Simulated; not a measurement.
# Interface layers in TaN/MgO/TaN, part 3 of 7

What does a monolayer at the interface do to tunnelling in TaN/MgO/TaN? Both electrodes are TaN rock salt(001); the barrier is MgO rock salt(001) (non-polar). In the first transport cell, after relaxation, the nearest pair of electrode and barrier is N–Mg at 2.09 Å, along the normal, at the lower face and N–Mg at 2.09 Å, along the normal, at the upper one. Added layers are forced onto the same net, whatever their own spacing. All share a net of side 3.065 Å, which strains the lower electrode by -1.9 % and the barrier by +2.0 %, against typed lattice constants near PBE's. The first steps treat the bulk electrodes alone.

PBE DFT, plane waves, PAW files (the session's first sound run).

So far. Step 3 (Relaxation, 24 atoms): The largest force component on a free atom ends at 0.013 eV/Å. At one or more of this run's solves the program warned of density in the dipole ramp over its bound, where dipole, forces and levels can be off.

**4. The open system: T(E), inserted clean, atomic planes in the barrier 4**

This step: PBE DFT, plane waves, PAW files; ballistic transmission by layer matching between semi-infinite leads.

System of this step: TaN/MgO/TaN. The cell holds 56 atoms: 24 N, 24 Ta, 4 O and 4 Mg. Its edges and angles: a = 3.065 Å, b = 3.065 Å, c = 73.821 Å, α = 90.0°, β = 90.0°, γ = 90.0°. Regions: left electrode, 24 atoms (12 N and 12 Ta); barrier, 8 atoms (4 O and 4 Mg); right electrode, 24 atoms (12 N and 12 Ta). Vacuum lies along c.

The relaxed core is set between ideal electrode layers (this cell holds 4 atomic planes between the electrodes; where that differs from the relaxed slab, whole periods were copied in or cut out without a new relaxation), which the solver continues as semi-infinite leads. A wide energy window on a coarse mesh (12×12) shows where the Fermi level lies against the barrier's bands; the projected density of states shows how far the metals' states reach in.

The input, input.yaml:

```yaml
crystal:
  lattice:
    - [3.065, 0.0, 0.0]
    - [0.0, 3.065, 0.0]
    - [0.0, 0.0, 73.8211909331]
  atoms:
    - { symbol: "N", position: [0.5, 0.5, 0.0948237208] }
    - { symbol: Ta, position: [0.0, 0.0, 0.0948237208] }
    - { symbol: "N", position: [0.0, 0.0, 0.1249845314] }
    - { symbol: Ta, position: [0.5, 0.5, 0.1249845314] }
    - { symbol: "N", position: [0.5, 0.5, 0.155145342] }
    - { symbol: Ta, position: [0.0, 0.0, 0.155145342] }
    - { symbol: "N", position: [0.0, 0.0, 0.1853061526] }
    - { symbol: Ta, position: [0.5, 0.5, 0.1853061526] }
    - { symbol: "N", position: [0.5, 0.5, 0.2154669632] }
    - { symbol: Ta, position: [0.0, 0.0, 0.2154669632] }
    - { symbol: "N", position: [0.0, 0.0, 0.2456277738] }
    - { symbol: Ta, position: [0.5, 0.5, 0.2456277738] }
    - { symbol: "N", position: [0.5, 0.5, 0.2757885844] }
    - { symbol: Ta, position: [0.0, 0.0, 0.2757885844] }
    - { symbol: "N", position: [0.0, 0.0, 0.305949395] }
    - { symbol: Ta, position: [0.5, 0.5, 0.305949395] }
    - { symbol: "N", position: [0.5, 0.5, 0.3361102056] }
    - { symbol: Ta, position: [0.0, 0.0, 0.3361102056] }
    - { symbol: "N", position: [0.0, 0.0, 0.3662710161] }
    - { symbol: Ta, position: [0.5, 0.5, 0.3662710161] }
    - { symbol: "N", position: [0.5, 0.5, 0.3964318267] }
    - { symbol: Ta, position: [0.0, 0.0, 0.3964318267] }
    - { symbol: "N", position: [0.0, 0.0, 0.4289284707] }
    - { symbol: Ta, position: [0.5, 0.5, 0.4250580732] }
    - { symbol: O, position: [0.5, 0.5, 0.4570714971] }
    - { symbol: Mg, position: [0.0, 0.0, 0.4573066169] }
    - { symbol: O, position: [0.0, 0.0, 0.4857627452] }
    - { symbol: Mg, position: [0.5, 0.5, 0.4857264239] }
    - { symbol: O, position: [0.5, 0.5, 0.5142372534] }
    - { symbol: Mg, position: [0.0, 0.0, 0.5142735737] }
    - { symbol: O, position: [0.0, 0.0, 0.5429285018] }
    - { symbol: Mg, position: [0.5, 0.5, 0.5426933817] }
    - { symbol: "N", position: [0.5, 0.5, 0.5710715255] }
    - { symbol: Ta, position: [0.0, 0.0, 0.5749419263] }
    - { symbol: "N", position: [0.0, 0.0, 0.6035681733] }
    - { symbol: Ta, position: [0.5, 0.5, 0.6035681733] }
    - { symbol: "N", position: [0.5, 0.5, 0.6337289839] }
    - { symbol: Ta, position: [0.0, 0.0, 0.6337289839] }
    - { symbol: "N", position: [0.0, 0.0, 0.6638897944] }
    - { symbol: Ta, position: [0.5, 0.5, 0.6638897944] }
    - { symbol: "N", position: [0.5, 0.5, 0.694050605] }
    - { symbol: Ta, position: [0.0, 0.0, 0.694050605] }
    - { symbol: "N", position: [0.0, 0.0, 0.7242114156] }
    - { symbol: Ta, position: [0.5, 0.5, 0.7242114156] }
    - { symbol: "N", position: [0.5, 0.5, 0.7543722262] }
    - { symbol: Ta, position: [0.0, 0.0, 0.7543722262] }
    - { symbol: "N", position: [0.0, 0.0, 0.7845330368] }
    - { symbol: Ta, position: [0.5, 0.5, 0.7845330368] }
    - { symbol: "N", position: [0.5, 0.5, 0.8146938474] }
    - { symbol: Ta, position: [0.0, 0.0, 0.8146938474] }
    - { symbol: "N", position: [0.0, 0.0, 0.844854658] }
    - { symbol: Ta, position: [0.5, 0.5, 0.844854658] }
    - { symbol: "N", position: [0.5, 0.5, 0.8750154686] }
    - { symbol: Ta, position: [0.0, 0.0, 0.8750154686] }
    - { symbol: "N", position: [0.0, 0.0, 0.9051762792] }
    - { symbol: Ta, position: [0.5, 0.5, 0.9051762792] }
kpoints:
  mp_grid: { grid: [10, 10, 1] }
scf:
  occupations: { method: fermi_dirac, width: 0.1 }
  max_iter: 150
hamiltonian:
  xc: pbe
output:
  transmission:
    kmesh: [12, 12]
    e_range: [-3, 3]
    de: 0.1
    leads: [[10, 12], [44, 46]]
  dos: { projected: true, e_range: [-6, 5], de: 0.05 }
  write_potential: true
  write_density: true
  volumetric_format: npy
```

Command:

```bash
$ dft run input.yaml --threads 4 --pin off --max-ram 12288MiB --backend cpu --events-out ev --progress --plain --runs-dir out
```

Numbers of over 12 decimals in the logs are rounded to 6 here.

The log of the run:

```text
[...]
Crystal: 56 atoms, lattice volume = 693.493 Å³
Basis set: ecut = 420 eV, 13551 PW (Γ)
Bands: 304, of which v1, the nominal top of the filled ones, is band 248 counted from 1 (247 counted from 0)
Symmetry: 16 space group operations
[...]
k-points: 21 of 100
[...]
SCF iter   1: F=—  HF=-257604.243417 eV  |F-HF|=—  |Δ(HF+E_count)|=         —  Δρ=5.83e-3  dr2=2.01e1  ethr=1.77e-3  ⟨swp⟩=7.3  Hψ=28452  notcnv=0  defer=17
[...]
SCF iter  11: F=-257604.105637 eV  HF=-257604.105637 eV  |F-HF|=6.94e-8  |Δ(HF+E_count)|=   2.50e-8  Δρ=6.80e-7  dr2=7.50e-8  ethr=2.02e-11  ⟨swp⟩=10.7  Hψ=21171  notcnv=0
SCF 1 converged in 11 iterations: F = -257604.105637 eV  dr2 = 7.50e-8
[...]
transmission: 204 of 2016 steps passed
transmission: 404 of 2016 steps passed
[...]
transmission: 2016 of 2016 steps passed
WARN: The output density's exchange-correlation potential varies sharply where the density is thin. Do not read a vacuum level from v_tot or v_xc, or from such a field of the output density. On a cell that repeats whose density bears no net charge and no dipole along the vacuum's axis use v_es (v_loc + v_h of the components); under efield.dipole_correction with no amplitude use v_es + v_field, which holds any externa [...]
SCF converged after 11 iterations
Free energy (F): -257604.105637 eV
[...]
Internal energy: -257603.438559 eV  (E = F + TS)
E sigma→0 (E₀):  -257603.772098 eV
Entropy (-TS):   -0.667078 eV (-11.912 meV/atom)
Fermi energy:    16.713100 eV
[...]
--- Band table (eV; the first three rows and the last of 21) ---
  k-point 0: bands = [... 244 lower, 14.1668, 14.1668, 14.2968, 14.2968, 14.8052, 14.8052, 14.8053, 14.8053, ... 52 higher]
  k-point 1: bands = [... 244 lower, 14.7503, 14.7509, 14.8593, 14.8599, 14.9010, 14.9011, 14.9655, 14.9694, ... 52 higher]
  k-point 2: bands = [... 244 lower, 15.3893, 15.3893, 15.4475, 15.4483, 15.5197, 15.5197, 15.6822, 15.6822, ... 52 higher]
  k-point 20: bands = [... 244 lower, 15.7415, 15.7415, 15.7423, 15.7423, 16.6558, 16.6558, 16.6567, 16.6567, ... 52 higher]
--- Transmission ---
  basis      : 89 plane waves across, 72 finite elements along
  points     : 28, standing for a mesh of 12 x 12
  energies   : 61 from -3.000000 to 3.000000 eV about the Fermi level, 0.100000 eV apart; the leads are filled to 0.000000 eV, and channels, transmission and decay are at 0.000000 eV
  crystal 0  : N1Ta1, at the sites [10, 12], period 2.2265 Å, over 24.49 Å; its Hamiltonian steps by up to 18.7 meV
    offset         : up to 0.0000 Å between an atom of the period and one for which it stands
    channels       : 2.062500e0 a spin
    conductance    : none, the energies end too early or step too widely for 300 K: set another output.transmission.e_range or a lower de, or, where they end at an eighth of basis.ecutwfc, a higher one
    slowest decay  : 0.0039 /Å at (0.5000, 0.2500)
[...]
channels       : 1.951389e0 a spin
[...]
slowest decay  : 0.0041 /Å at (0.4167, 0.3333)
  junction   : crystal 0 to crystal 1, 18.55 to 53.88 Å
    transmission   : 7.198158e-3 a spin
[...]
```

It took 6.2 min on 4 threads of Arm Neoverse V1, shared host; peak memory 7 GiB; 24 min of CPU time.

The column dr2 measures how far the density is from self-consistency, as an energy; F and HF (Harris–Foulkes) agree once it is small.

This step gave:

| Property | Result |
| --- | --- |
| free energy | -257604.1056 eV |
| Fermi energy | 16.71 eV |
| level to which the leads are filled | 0 eV from the Fermi level |
| transmission at the Fermi level (a spin, zone mean) | 0.007198 |
| channels of the lower lead | 2.062 |
| channels of the upper lead | 1.951 |
| potential step in the lower lead | 18.7 meV |
| potential step in the upper lead | 20 meV |

One spin. The transmission, zone mean by energy, zero at the Fermi level:

```
energy (eV)  transmission, zone mean
      -3.00                   8.5e-6
      -2.80                   7.2e-6
      -2.60                   6.2e-6
      -2.40                   8.9e-6
      -2.20                   7.7e-6
      -2.00                   9.3e-6
      -1.80                   1.6e-4
      -1.60                   1.1e-4
      -1.30                   5.2e-5
      -1.10                   9.6e-5
      -0.90                   5.9e-5
      -0.70                   7.7e-5
      -0.50                   1.3e-4
      -0.30                   1.5e-4
      -0.10                  0.00403
       0.00                  0.00720
       0.10                  0.00839
       0.30                   0.0120
       0.50                   0.0174
       0.70                   0.0277
       0.90                   0.0455
       1.10                   0.0585
       1.30                   0.0592
       1.60                   0.0882
       1.80                    0.109
       2.00                    0.119
       2.20                   0.0943
       2.40                    0.156
       2.50                    0.174
       2.60                    0.154
       2.80                    0.168
       3.00                    0.276
```

One spin. Table of open channels, zone mean by energy, zero at the Fermi level:

```
energy (eV)  lower lead  upper lead
      -3.00       0.632       0.632
      -2.80       0.743       0.743
      -2.60       0.799       0.799
      -2.40       0.910       0.938
      -2.20       0.986       0.986
      -2.00        1.06        1.06
      -1.80        1.22        1.22
      -1.60        1.36        1.36
      -1.30        1.28        1.28
      -1.10        1.44         1.5
      -0.90        1.53        1.58
      -0.70        1.53        1.53
      -0.50        1.69        1.81
      -0.30        1.78        1.78
      -0.10        1.59        1.81
       0.00        2.06        1.95
       0.10        2.09        2.09
       0.30        1.90        1.93
       0.50        1.93        2.04
       0.70        2.04        2.04
       0.90        2.29        2.40
       1.10        2.71        2.82
       1.30        2.65        2.65
       1.60        2.96        3.01
       1.80        3.13        3.19
       2.00        3.38        3.38
       2.20        2.64        2.47
       2.40        2.44         2.5
       2.60        2.42        2.47
       2.80        2.33        2.28
       3.00         2.5        2.44
```

Transmission over k1 and k2. At 0.0000 eV from the Fermi level; zeros and values more than six decades under the largest are shown at that floor.

log10 of the mean of each cell; the least values stand at a floor. Values, 12 rows by 12 columns:
```
-5.0 -5.1 -6.6 -5.2 -5.7 -5.5 -4.2 -5.5 -5.7 -5.2 -6.6 -5.1
-6.6 -6.6 -5.2 -5.6 -5.9 -5.9 -5.9 -5.9 -5.9 -5.6 -5.2 -6.6
-6.6 -5.2 -5.6 -5.7 -6.6 -3.4 -3.5 -3.4 -6.6 -5.7 -5.6 -5.2
-5.7 -5.7 -5.9 -6.6 -6.6 -2.9 -2.8 -2.9 -6.6 -6.6 -5.9 -5.7
-5.4 -5.5 -5.9 -3.4 -2.9 -1.2 -0.9 -1.2 -2.9 -3.4 -5.9 -5.5
-6.6 -4.2 -5.9 -3.5 -2.8 -0.9 -0.6 -0.9 -2.8 -3.5 -5.9 -4.2
-5.4 -5.5 -5.9 -3.4 -2.9 -1.2 -0.9 -1.2 -2.9 -3.4 -5.9 -5.5
-5.7 -5.7 -5.9 -6.6 -6.6 -2.9 -2.8 -2.9 -6.6 -6.6 -5.9 -5.7
-6.6 -5.2 -5.6 -5.7 -6.6 -3.4 -3.5 -3.4 -6.6 -5.7 -5.6 -5.2
-6.6 -6.6 -5.2 -5.6 -5.9 -5.9 -5.9 -5.9 -5.9 -5.6 -5.2 -6.6
-5.0 -5.1 -6.6 -5.2 -5.7 -5.5 -4.2 -5.5 -5.7 -5.2 -6.6 -5.1
-4.7 -5.0 -6.6 -6.6 -5.7 -5.4 -6.6 -5.4 -5.7 -6.6 -6.6 -5.0
```
Columns: k1 (b1) from -0.5 to 0.417; rows upwards: k2 (b2) from -0.5 to 0.417.

Open channels of the lower lead over k1 and k2. At 0.0000 eV from the Fermi level.

Values, 12 rows by 12 columns:
```
2.00 2.00 0.00 2.00 2.00 1.00 3.00 1.00 2.00 2.00 0.00 2.00
2.00 0.00 2.00 2.00 3.00 2.00 3.00 2.00 3.00 2.00 2.00 0.00
0.00 2.00 2.00 3.00 2.00 4.00 2.00 4.00 2.00 3.00 2.00 2.00
2.00 2.00 3.00 2.00 2.00 2.00 2.00 2.00 2.00 2.00 3.00 2.00
2.00 1.00 2.00 4.00 2.00 3.00 3.00 3.00 2.00 4.00 2.00 1.00
0.00 3.00 3.00 2.00 2.00 3.00 3.00 3.00 2.00 2.00 3.00 3.00
2.00 1.00 2.00 4.00 2.00 3.00 3.00 3.00 2.00 4.00 2.00 1.00
2.00 2.00 3.00 2.00 2.00 2.00 2.00 2.00 2.00 2.00 3.00 2.00
0.00 2.00 2.00 3.00 2.00 4.00 2.00 4.00 2.00 3.00 2.00 2.00
2.00 0.00 2.00 2.00 3.00 2.00 3.00 2.00 3.00 2.00 2.00 0.00
2.00 2.00 0.00 2.00 2.00 1.00 3.00 1.00 2.00 2.00 0.00 2.00
2.00 2.00 2.00 0.00 2.00 2.00 0.00 2.00 2.00 0.00 2.00 2.00
```
Columns: k1 (b1) from -0.5 to 0.417; rows upwards: k2 (b2) from -0.5 to 0.417.

Projected DOS an atom over height of the atomic layer and energy from the Fermi level. Layers: TaN TaN TaN TaN TaN TaN TaN TaN TaN TaN TaN TaN MgO MgO MgO MgO TaN TaN TaN TaN TaN TaN TaN TaN TaN TaN TaN TaN; projections on atoms miss part of the total, and the computed bands can run out at the top of the range; a column is the mean of 2 neighbouring layers, the last of those left over.

Ten even steps from '0' (0.01 states/eV) to '9' (1.68 states/eV), each cell a mean:
```
65666500566656
54555400455545
33333300333333
33233200233233
32222200222223
32222200222223
32222200222223
22222200222222
22222200222222
11111100111111
11111100111111
11111100111111
11111100111111
00001000010000
00000000000000
00000000000000
00000000000000
00000000000000
10000144100001
31111399311113
41111355311114
52222333322225
```
Columns: height of the atomic layer (Å) from 8.11 to 65.7; rows upwards: energy from the Fermi level (eV) from -6 to 2.3.

At the Fermi level the transmission is 0.0072, as a zone mean for one spin on this coarse mesh. At the Fermi level the layers of this cell's barrier hold from 0.0022 to 0.016 states an eV and atom. In the worse lead the potential repeats within 20 meV, which the program lets pass.

(Part 3 of 7 ends here.)

[Logs are printed without paths, hosts, clocks, repeated set-up lines and the standing remarks that a program may print on its own settings, such as how far it seeks lower states.]

[Hosts, paths, dates, database ids (printed as entryN), source tags and the programs' standing remarks are cut or masked in the printed files.]
